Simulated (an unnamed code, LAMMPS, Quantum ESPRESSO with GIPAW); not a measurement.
# From local structure to NMR parameters in Si3Al4Sr2K4O16

The model is an aluminosilicate glass of 29 atoms, Si3Al4Sr2K4O16, relaxed by DFT.

```
Si Al Sr K O
1.0
     7.71202    0.00000    0.00000
     0.00000    7.71202    0.00000
     0.00000    0.00000    7.71202
Si Al Sr K O
3 4 2 4 16
Direct
  0.24699 0.71689 0.07183
  0.48361 0.04654 0.08609
  0.07251 0.84954 0.73221
  0.76668 0.10417 0.80498
  0.12872 0.55866 0.41638
  0.77345 0.38631 0.52590
  0.46575 0.43590 0.23989
  0.89318 0.16374 0.23432
  0.80702 0.56662 0.95920
  0.75820 0.78649 0.44674
  0.40392 0.12966 0.49448
  0.44598 0.72602 0.69478
  0.20624 0.30876 0.84016
  0.55251 0.04882 0.88500
  0.14955 0.69998 0.87956
  0.73736 0.16539 0.58426
  0.42086 0.59180 0.06890
  0.63490 0.98536 0.21749
  0.87156 0.25488 0.94359
  0.71100 0.53764 0.67766
  0.34581 0.49356 0.42471
  0.68557 0.42416 0.30255
  0.09381 0.64916 0.20226
  0.30625 0.91759 0.10834
  0.99487 0.38148 0.45421
  0.87432 0.89196 0.80131
  0.19854 0.00959 0.71304
  0.07408 0.73294 0.55398
  0.39898 0.23551 0.14491
```

Atoms are numbered through the whole cell, in this order.

```tsv
atom	surroundings	further	mean bond (Å)	bridge angle (°)
Si1	Q4	next 2 Al, 2 Si	1.649	130
Si2	Q3	next 2 Al, 1 Si	1.654	136
Si3	Q3	next 2 Al, 1 Si	1.649	139
```

Estimate the calculated NMR parameters of the sites listed (PBE; shieldings by GIPAW, field gradients by a separate PAW run).

Shifts follow from reference lines fitted to measured solids with this functional and these files. 29Si: δ = (307.4 − σ) / 1.249, zero at TMS, fitted to 10 measured sites in Al2Si2O5(OH)4, Al2SiO5, BaSiO3, Li2Si2O5, LiAlSi2O6, Mg3Si4O10(OH)2, SiO2, SrLi2SiO4 and Zn4Si2O7(OH)2·H2O, with a scatter of 1.5 ppm (standard error over the points kept). Those crystals were relaxed in atoms and cell by the unnamed code on the PAW set used for this model (soft_2). The σ that goes into the line is σ_iso plus the shape term of a spherical sample, 7.8 ppm here. The silicon line rests on four-coordinate oxides alone.

σ_iso holds no macroscopic shape term. These nuclei have spin ½ and no quadrupolar coupling.

```tsv
atom	σ_iso (ppm)	span (ppm)	δ_iso (ppm)
Si1	404.4	43.8	-83.9
Si2	403.5	80.2	-83.2
Si3	404.9	136.7	-84.3
```

The mean 29Si shift doesn't fall clearly at every step from Q3 to Q4 here (-0.2 ppm per bridge), as the usual order would have it; the classes hold few atoms. The shares of structural units belong to this one small cell, cooled at 20 K/ps, and are not those of a real glass. The response used a single k-point, (¼, ¼, ¼). In tests on three oxide cells of about 25 atoms that left errors of 1 to 3.5 ppm on Si and Al, under 1 ppm on B, Li and H and 5 to 12 ppm on O (r.m.s., against a shifted 2×2×2 mesh); other nuclei were not tested. Spans missed by up to 10 ppm on Si and Al and by tens of ppm on O, so none are given for anions. The reference line of 29Si has a scatter of 1.5 ppm.

Measured cost of this study's runs, whether or not they are used above (PBE, K4Sr2Al4Si3O16, 29 atoms, k-mesh 1×1×1, cutoff 50 Ry), all on 4 MPI ranks of Arm Neoverse V2, shared host:

| program | run | wall time |
| --- | --- | --- |
| Quantum ESPRESSO's pw.x | SCF | 2.3 min |
| Quantum ESPRESSO's gipaw.x | NMR shieldings | 11 min |

Each time is that of one step. Some steps read the files of earlier runs, which need not all be listed here.

[Logs are printed without paths, hosts, clocks, repeated set-up lines and the standing remarks that a program may print on its own settings, such as how far it seeks lower states.]

[Hosts, paths, dates, database ids (printed as entryN), source tags and the programs' standing remarks are cut or masked in the printed files.]

[Where a shifted k mesh is named, it is that of the shielding runs; field gradients and relaxations by the unnamed code can have run on the unshifted mesh.]

[This study's Quantum ESPRESSO runs used a patched development version (8.0dev).]
